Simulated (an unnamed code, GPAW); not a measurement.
## Cutoff, mesh and smearing for a 6-layer slab of Ta(110)

Wanted: a convergence study on the slab a 6-layer slab of Ta(110).

Main program and level: GPAW 26.7.0 and the unnamed code; unnamed-code plane waves; slab in vacuum with a dipole correction, relaxation, in the first sound run; inputs show where later runs differ.

Report form: the programs' logs are mostly left out.

## Step 1: The starting structure

The cell holds 6 atoms: 6 Ta. Its edges and angles: a = 2.867 Å, b = 2.867 Å, c = 27.703 Å, α = 90.0°, β = 90.0°, γ = 70.5°. Vacuum lies along c.

## Step 2: Relaxing the atoms

The atoms are relaxed first, since the surface dipole, and with it the work function, follows the positions of the outer layers. The lowest 3 atoms are held at bulk positions and keep their forces.

The input, input.yaml:

```yaml
crystal:
  lattice:
    - [2.3405234457, -1.655, 0.0]
    - [2.3405234457, 1.655, 0.0]
    - [0.0, 0.0, 27.7026172286]
  atoms:
    - { symbol: Ta, position: [0.0, 0.0, 0.2887813788] }
    - { symbol: Ta, position: [0.5, 0.5, 0.3732688273] }
    - { symbol: Ta, position: [0.0, 0.0, 0.4577562758] }
    - { symbol: Ta, position: [0.5, 0.5, 0.5422437242] }
    - { symbol: Ta, position: [0.0, 0.0, 0.6267311727] }
    - { symbol: Ta, position: [0.5, 0.5, 0.7112186212] }
kpoints:
  mp_grid: { grid: [12, 12, 1] }
hamiltonian:
  xc: pbe
scf:
  occupations: { method: fermi_dirac, width: 0.1 }
efield:
  axis: 3
  dipole_correction: true
  ramp_width: 0.05
relax:
  f_tol: 0.02
  max_steps: 60
  constraints: [{ sites: [0, 1, 2] }]
output:
  write_potential: true
  write_density: true
  volumetric_format: npy
```

Command:

```bash
$ dft run input.yaml --threads 4 --pin off --max-ram 8192MiB --backend cpu --events-out ev --progress --plain --runs-dir out
```

The job ended after 26 s (4 threads of AMD EPYC 7R13 (Zen 3), shared host; peak memory 0.75 GiB).

Step by step:

```tsv
step	energy less that of the first step (eV)	largest force component (eV/Å)
1	0.0000	0.4040
2	0.0491	0.9950
3	-0.0192	0.0373
4	-0.0192	0.0044
```

Relaxation step 2 was tried and not accepted.

The run keeps the 4 symmetry operations that it works with, so distortions that break them were not tested.

The atoms that moved most (Å):

```tsv
atom	dx	dy	dz	length
Ta6	0.000	0.000	-0.057	0.057
Ta5	0.000	0.000	0.029	0.029
Ta4	0.000	0.000	0.019	0.019
```

The relaxed structure:

```xyz
6
Lattice="2.3405 -1.6550 0.0000 2.3405 1.6550 0.0000 0.0000 0.0000 27.7026" Properties=species:S:1:pos:R:3
Ta    0.0000    0.0000    8.0000
Ta    2.3405    0.0000   10.3405
Ta    0.0000    0.0000   12.6810
Ta    2.3405    0.0000   15.0401
Ta    0.0000    0.0000   17.3906
Ta    2.3405    0.0000   19.6456
```

This step gave:

```
free energy             : -59591.3156 eV
smearing term TS        : 0.2736 eV
symmetry operations     : 4
upper work function     : 4.732 eV
lower work function     : 4.775 eV
dipole along the normal : 0.001834 e·Å
dipole field            : 0.001546 V/Å
vacuum level above      : 11.94 eV
vacuum level below      : 11.98 eV
```

The electrostatic potential energy of an electron (with the applied field's), less the Fermi level, planar mean oscillates, so the rows of the table below give means over windows of 2.31 Å about each position, cut where the curve ends. Its maxima inside the range that stand out by 2 % of the span (Å: eV): 9.2: -1.41, 11.5: -1.34, 13.9: -1.17, 16.2: -1.34, 18.5: -2.15. Its minima: 7.9: -19.6, 10.4: -19.4, 12.7: -19.4, 15.0: -19.4, 17.5: -19.3, 19.6: -19.7.

Electrostatic potential energy of an electron (with the applied field's), less the Fermi level, planar mean against z; means over each step:

z (Å), electrostatic potential energy of an electron (with the applied field's), less the Fermi level, planar mean (eV) and a bar from the least value:
```
     1.16        4.8 ##############################
     3.46        4.8 ##############################
     5.77        3.7 ############################
     8.08      -10.3 
    10.39      -10.1 
    12.70      -10.1 #
    15.01      -10.1 #
    17.32      -10.2 
    19.63      -10.3 
    21.94        3.8 ############################
    24.25        4.7 ##############################
    26.56        4.7 ##############################
```

The valence density, planar mean oscillates, so the rows of the table below give means over windows of 2.31 Å about each position, cut where the curve ends. Its maxima inside the range that stand out by 2 % of the span (Å: e/Å³): 7.9: 1.23, 10.4: 1.22, 12.7: 1.23, 15.0: 1.23, 17.5: 1.22, 19.6: 1.23. Its minima: 9.2: 0.277, 11.5: 0.272, 13.9: 0.266, 16.2: 0.270, 18.5: 0.303.

The valence density, planar mean by z; means over each step:

z (Å), valence density, planar mean (e/Å³) and a bar:
```
     1.16       0.00 
     3.46       0.00 
     5.77       0.03 #
     8.08       0.71 #############################
    10.39       0.72 ##############################
    12.70       0.72 ##############################
    15.01       0.72 ##############################
    17.32       0.73 ##############################
    19.63       0.71 #############################
    21.94       0.02 #
    24.25       0.00 
    26.56       0.00
```

The relaxation lowered the energy of the cell by 0.0192 eV.

## Step 3: The slab's potential

The work function is the vacuum plateau of the electrostatic potential less the Fermi level; a dipole layer lets the two faces have plateaus of their own.

This step: GPAW, PAW setups; slab in vacuum (GPAW 26.7.0).

The input, run.py:

```python
import json
import numpy as np
from ase import Atoms
from gpaw import GPAW, PW

slab = Atoms(
    ['Ta', 'Ta', 'Ta', 'Ta', 'Ta', 'Ta'],
    positions=[
        [0.00000, 0.00000, 8.00000],
        [2.34052, 0.00000, 10.34052],
        [0.00000, 0.00000, 12.68105],
        [2.34052, 0.00000, 15.04009],
        [0.00000, 0.00000, 17.39060],
        [2.34052, 0.00000, 19.64558]],
    cell=[[2.34052, -1.655, 0.0], [2.34052, 1.655, 0.0], [0.0, 0.0, 27.70262]],
    pbc=[True, True, False])

slab.calc = GPAW(mode=PW(400), xc='PBE', kpts={'size': (12, 12, 1), 'gamma': True},
                 occupations={'name': 'fermi-dirac', 'width': 0.1}, nbands='140%',
                 convergence={'density': 1e-05}, maxiter=200,
                 poissonsolver={'dipolelayer': 'xy'},
                 symmetry={'tolerance': 1e-3}, txt='slab.txt')
result = {}
energy = slab.get_potential_energy()
fermi = slab.calc.get_fermi_level()
v = slab.calc.get_electrostatic_potential().mean((0, 1)) - fermi
n = slab.calc.get_pseudo_density().mean((0, 1))
L = slab.cell[2, 2]
z = np.arange(len(v)) * L / len(v)
low, high = slab.positions[:, 2].min(), slab.positions[:, 2].max()
below, above = np.interp([low - 5.8, high + 5.8], z, v)
slopes = [np.interp(x, z, np.gradient(v, z)) for x in (low - 5.8, high + 5.8)]
eps = np.array([[slab.calc.get_eigenvalues(k, s) for k in range(len(slab.calc.get_ibz_k_points()))]
                for s in range(slab.calc.get_number_of_spins())]) - fermi
top, bottom = eps[eps < 0].max(), eps[eps > 0].min()
dipole = slab.get_dipole_moment()[2]
print(f'energy {energy:.4f} eV, Fermi level {fermi:.4f} eV, dipole {dipole:.5f} e A')
print(f'potential 5.8 A off the faces, from the Fermi level: lower {below:.4f} eV, upper {above:.4f} eV')
print(f'slope of the potential there: lower {slopes[0]:.5f}, upper {slopes[1]:.5f} eV/A')
print(f'nearest levels on the mesh: {top:.4f} and {bottom:.4f} eV')
print('magnetic moment', round(slab.get_magnetic_moment(), 3))
result.update(energy=energy, fermi=fermi, dipole=dipole, below=below, above=above, slopes=slopes, edges=[top, bottom],
              z=z.tolist(), v=v.tolist(), n=n.tolist(), positions=slab.positions.tolist(),
              forces=slab.get_forces(apply_constraint=False).tolist(), moments=slab.get_magnetic_moments().tolist())
json.dump(result, open('result.json', 'w'))
```

Command:

```bash
$ OMP_NUM_THREADS=1 OPENBLAS_NUM_THREADS=1 python run.py
```

Hardware: 1 thread.

This step gave:

```yaml
dipole_along_the_normal: 0.001904 e·Å
levels_nearest_the_fermi_level_on_the_mesh: -2.76e-4, 0.02335 eV from the Fermi level
upper_work_function: 4.726 eV
lower_work_function: 4.773 eV
```

The electrostatic potential energy of an electron (without an applied field's), less the Fermi level, planar mean oscillates, so the rows of the table below give means over windows of 2.33 Å about each position, cut where the curve ends. Its maxima inside the range that stand out by 2 % of the span (Å: eV): 9.2: -1.30, 11.5: -1.35, 13.9: -1.17, 16.2: -1.25, 18.5: -2.05. Its minima: 8.0: -25.4, 10.4: -25.1, 12.7: -25.1, 15.0: -25.2, 17.4: -25.2, 19.7: -25.3.

Table of electrostatic potential energy of an electron (without an applied field's), less the Fermi level, planar mean by z; means over each step:

```tsv
z (Å)	electrostatic potential energy of an electron (without an applied field's), less the Fermi level, planar mean (eV)
1.17	4.77
3.50	4.77
5.83	3.53
8.16	-12.0
10.48	-11.8
12.82	-11.7
15.14	-11.7
17.48	-11.9
19.80	-11.8
22.13	4.12
24.46	4.72
26.80	4.73
```

The pseudo valence density, planar mean oscillates, so the rows of the table below give means over windows of 2.38 Å about each position, cut where the curve ends. Its maxima inside the range that stand out by 2 % of the span (Å: e/Å³): 8.0: 1.51, 10.4: 1.49, 12.8: 1.46, 14.9: 1.44, 17.3: 1.47, 19.7: 1.50. Its minima: 9.1: 0.282, 11.5: 0.275, 13.9: 0.268, 16.2: 0.271, 18.6: 0.311.

The pseudo valence density, planar mean by z; means over each step:

z (Å), pseudo valence density, planar mean (e/Å³) and a bar:
```
     1.19       0.00 
     3.57       0.00 
     5.95       0.05 ##
     8.33       0.70 #############################
    10.71       0.71 #############################
    13.09       0.71 #############################
    15.47       0.71 #############################
    17.85       0.73 ##############################
    20.23       0.61 #########################
    22.61       0.01 
    24.99       0.00
```

Force by atom:

```tsv
atom	x (eV/Å)	y (eV/Å)	z (eV/Å)	size
Ta1	0.000	0.000	0.390	0.390
Ta2	0.000	0.000	-0.391	0.391
Ta3	0.000	0.000	-0.012	0.012
Ta4	0.000	0.000	-0.004	0.004
Ta5	0.000	0.000	-0.002	0.002
Ta6	0.000	0.000	0.018	0.018
```

The potential is flat to 2.0e-4 eV/Å where it is read, so the vacuum is wide enough. The geometry is the other program's minimum; here the largest force on a free atom is 0.018 eV/Å.

## Step 4: Cutoff 200

The cutoff limits how sharply the smooth valence waves can vary, which tells mostly near the atoms.

Edit run.py of step 3 so:

```diff
@@ -17,3 +17,3 @@
 
-slab.calc = GPAW(mode=PW(400), xc='PBE', kpts={'size': (12, 12, 1), 'gamma': True},
+slab.calc = GPAW(mode=PW(200), xc='PBE', kpts={'size': (12, 12, 1), 'gamma': True},
                  occupations={'name': 'fermi-dirac', 'width': 0.1}, nbands='140%',
```

The run finished. A setting was moved off its sound value on purpose, so it serves as a test and not as the result.

The fault put into the input: a cutoff under that of the base run: the energy of the cell lies 2.4 eV from the base value (ecut = 200).

The two runs compared:

```tsv
quantity	this run	sound run	difference
upper work function (eV)	4.7396	4.7258	0.0138
lower work function (eV)	4.7851	4.7729	0.0122
```

## Step 5: Cutoff 300

Edit run.py of step 4 so:

```diff
@@ -17,3 +17,3 @@
 
-slab.calc = GPAW(mode=PW(200), xc='PBE', kpts={'size': (12, 12, 1), 'gamma': True},
+slab.calc = GPAW(mode=PW(300), xc='PBE', kpts={'size': (12, 12, 1), 'gamma': True},
                  occupations={'name': 'fermi-dirac', 'width': 0.1}, nbands='140%',
```

The run finished. A setting was moved off its sound value on purpose, so it serves as a test and not as the result.

The fault put into the input: a cutoff under that of the base run: the energy of the cell lies 0.36 eV from the base value (ecut = 300).

The two runs compared:

```tsv
quantity	this run	sound run	difference
upper work function (eV)	4.7298	4.7258	0.00401
lower work function (eV)	4.7769	4.7729	0.00396
```

## Step 6: Cutoff 700: ecut = 700

Edit run.py of step 5 so:

```diff
@@ -17,3 +17,3 @@
 
-slab.calc = GPAW(mode=PW(300), xc='PBE', kpts={'size': (12, 12, 1), 'gamma': True},
+slab.calc = GPAW(mode=PW(700), xc='PBE', kpts={'size': (12, 12, 1), 'gamma': True},
                  occupations={'name': 'fermi-dirac', 'width': 0.1}, nbands='140%',
```

Numbers from this step:

* dipole along the normal: 0.001895 e·Å
* levels nearest the Fermi level on the mesh: -4.11e-4, 0.02328 eV from the Fermi level

The electrostatic potential energy of an electron (without an applied field's), less the Fermi level, planar mean oscillates, so the rows of the table below give means over windows of 2.33 Å about each position, cut where the curve ends. Its maxima inside the range that stand out by 2 % of the span (Å: eV): 9.2: -1.29, 11.5: -1.34, 13.9: -1.17, 16.2: -1.25, 18.4: -2.20. Its minima: 8.1: -25.0, 10.4: -25.2, 12.7: -25.2, 15.0: -25.2, 17.3: -25.0, 19.7: -25.2.

Table of electrostatic potential energy of an electron (without an applied field's), less the Fermi level, planar mean by z; means over each step:

z (Å), electrostatic potential energy of an electron (without an applied field's), less the Fermi level, planar mean (eV) and a bar from the least value:
```
     1.17        4.8 ##############################
     3.50        4.8 ##############################
     5.83        3.5 ############################
     8.16      -12.0 
    10.48      -11.8 
    12.82      -11.7 
    15.14      -11.7 
    17.48      -11.9 
    19.80      -11.8 
    22.13        4.1 #############################
    24.46        4.7 ##############################
    26.80        4.7 ##############################
```

The pseudo valence density, planar mean oscillates, so the rows of the table below give means over windows of 2.37 Å about each position, cut where the curve ends. Its maxima inside the range that stand out by 2 % of the span (Å: e/Å³): 8.1: 1.48, 10.3: 1.49, 12.7: 1.51, 15.0: 1.51, 17.4: 1.50, 19.6: 1.51. Its minima: 9.2: 0.278, 11.6: 0.275, 13.9: 0.271, 16.1: 0.274, 18.5: 0.304.

The pseudo valence density, planar mean by z; means over each step:

```tsv
z (Å)	pseudo valence density, planar mean (e/Å³)
1.19	0
3.56	2.0e-4
5.93	0.0426
8.29	0.704
10.67	0.712
13.04	0.710
15.41	0.711
17.77	0.727
20.14	0.633
22.52	0.00764
24.89	3.1e-5
```

Force by atom:

```tsv
atom	x (eV/Å)	y (eV/Å)	z (eV/Å)	size
Ta1	0.000	0.000	0.391	0.391
Ta2	0.000	0.000	-0.390	0.390
Ta3	0.000	0.000	-0.011	0.011
Ta4	0.000	0.000	-0.004	0.004
Ta5	0.000	0.000	-0.001	0.001
Ta6	0.000	0.000	0.017	0.017
```

The upper face's work function is 4.726 eV, against 4.726 eV in the first plane-wave PBE run at this geometry.

## Step 7: K mesh 4×4

The mesh in the plane samples the bands: a metal's Fermi level needs it dense, and band edges must lie on it.

Edit run.py of step 6 so:

```diff
@@ -17,3 +17,3 @@
 
-slab.calc = GPAW(mode=PW(700), xc='PBE', kpts={'size': (12, 12, 1), 'gamma': True},
+slab.calc = GPAW(mode=PW(400), xc='PBE', kpts={'size': (4, 4, 1), 'gamma': True},
                  occupations={'name': 'fermi-dirac', 'width': 0.1}, nbands='140%',
```

The run finished with changed settings (kpts = [4, 4]); it serves as a test.

Side by side:

```tsv
quantity	this run	sound run	difference
upper work function (eV)	4.8484	4.7258	0.123
lower work function (eV)	4.8707	4.7729	0.0978
```

One result that differs is the upper work function, 4.85 eV against 4.73 eV.

## Step 8: K mesh 7×7

Edit run.py of step 7 so:

```diff
@@ -17,3 +17,3 @@
 
-slab.calc = GPAW(mode=PW(400), xc='PBE', kpts={'size': (4, 4, 1), 'gamma': True},
+slab.calc = GPAW(mode=PW(400), xc='PBE', kpts={'size': (7, 7, 1), 'gamma': True},
                  occupations={'name': 'fermi-dirac', 'width': 0.1}, nbands='140%',
```

The run finished with changed settings (kpts = [7, 7]); it serves as a test.

The two runs compared:

```tsv
quantity	this run	sound run	difference
upper work function (eV)	4.7446	4.7258	0.0188
lower work function (eV)	4.7756	4.7729	0.00270
```

## Step 9: K mesh 18×18: kpts = [18, 18]

Edit run.py of step 8 so:

```diff
@@ -17,3 +17,3 @@
 
-slab.calc = GPAW(mode=PW(400), xc='PBE', kpts={'size': (7, 7, 1), 'gamma': True},
+slab.calc = GPAW(mode=PW(400), xc='PBE', kpts={'size': (18, 18, 1), 'gamma': True},
                  occupations={'name': 'fermi-dirac', 'width': 0.1}, nbands='140%',
```

Numbers from this step:

```
dipole along the normal                    : 0.001810 e·Å
levels nearest the Fermi level on the mesh : -0.001665, 3.45e-4 eV from the Fermi level
upper work function                        : 4.728 eV
```

The electrostatic potential energy of an electron (without an applied field's), less the Fermi level, planar mean oscillates, so the rows of the table below give means over windows of 2.33 Å about each position, cut where the curve ends. Its maxima inside the range that stand out by 2 % of the span (Å: eV): 9.2: -1.30, 11.5: -1.35, 13.9: -1.17, 16.2: -1.25, 18.5: -2.05. Its minima: 8.0: -25.4, 10.4: -25.1, 12.7: -25.2, 15.0: -25.2, 17.4: -25.2, 19.7: -25.3.

Table of electrostatic potential energy of an electron (without an applied field's), less the Fermi level, planar mean by z; means over each step:

z (Å), electrostatic potential energy of an electron (without an applied field's), less the Fermi level, planar mean (eV) and a bar from the least value:
```
     1.17        4.8 ##############################
     3.50        4.8 ##############################
     5.83        3.5 ############################
     8.16      -11.9 
    10.48      -11.8 
    12.82      -11.7 
    15.14      -11.7 
    17.48      -11.9 
    19.80      -11.8 
    22.13        4.1 #############################
    24.46        4.7 ##############################
    26.80        4.7 ##############################
```

The upper face's work function is 4.728 eV, against 4.726 eV in the first plane-wave PBE run at this geometry.

(Continued in part 2 of 2.)

[Logs are printed without paths, hosts, clocks, repeated set-up lines and the standing remarks that a program may print on its own settings, such as how far it seeks lower states.]

[Hosts, paths, dates, database ids (printed as entryN), source tags and the programs' standing remarks are cut or masked in the printed files.]
